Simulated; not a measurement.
Records of electronic-structure calculations.

```xyz
36
Lattice="9.627 0.000 0.000 -4.814 8.337 0.000 0.000 0.000 10.422" Properties=species:S:1:pos:R:3 pbc="T T T" subject="Relaxing hcp Mg, size series (36 atoms)" method="Kohn-Sham DFT, PBE, PAW (set soft_2), plane waves" program="unnamed code" settings_of_one_run="cutoff 420 eV, 2×2×2 k-mesh, Fermi-Dirac occupations, smearing width 0.1 eV" cost="3 runs, 2.2 min in all on 4 threads of Arm Neoverse V2, shared host (the runs of this entry)" notes="Levels near the Fermi energy are neither full nor empty under the smearing, so no gap is quoted." energy_change_in_the_relaxation="-8.213 meV/atom" r_m_s_displacement="0.079 Å" largest_displacement="0.165 Å" free_energy_per_atom="-1923.7791 eV/atom" density="1.737 g/cm³" pressure="-0.3731 GPa" r_m_s_force_component="0.00111 eV/Å" wall_time_of_the_3_dft_runs="2.2 min"
Mg    4.813    8.334    0.003
Mg    0.001    1.851    2.608
Mg    4.814    8.335    5.213
Mg   -0.001    1.850    7.819
Mg    8.022    2.777    0.004
Mg   -1.605    4.630    2.608
Mg    8.022    2.776    5.214
Mg   -1.606    4.630    7.819
Mg    6.418    5.555    0.002
Mg   -3.210    7.407    2.608
Mg    6.415    5.554    5.214
Mg   -3.210    7.408    7.819
Mg   -1.605    8.334    0.003
Mg    3.208    1.849    2.609
Mg   -1.605    8.332    5.214
Mg    3.208    1.849    7.820
Mg    1.605    2.776    0.003
Mg    1.605    4.630    2.607
Mg    1.605    2.777    5.214
Mg    1.604    4.628    7.819
Mg    0.001    5.555    0.003
Mg    0.000    7.409    2.609
Mg    0.000    5.555    5.214
Mg    0.000    7.408    7.820
Mg    1.605    8.335    0.005
Mg    6.418    1.851    2.610
Mg    1.604    8.334    5.216
Mg    6.418    1.850    7.822
Mg    4.812    2.776    0.005
Mg    4.813    4.628    2.608
Mg    4.813    2.774    5.216
Mg    4.813    4.628    7.820
Mg    3.209    5.556    0.003
Mg    3.210    7.409    2.610
Mg    3.209    5.555    5.213
Mg    3.209    7.408    7.820
```

[Logs are printed without paths, hosts, clocks, repeated set-up lines and the standing remarks that a program may print on its own settings, such as how far it seeks lower states.]

[Hosts, paths, dates, database ids (printed as entryN), source tags and the programs' standing remarks are cut or masked in the printed files.]
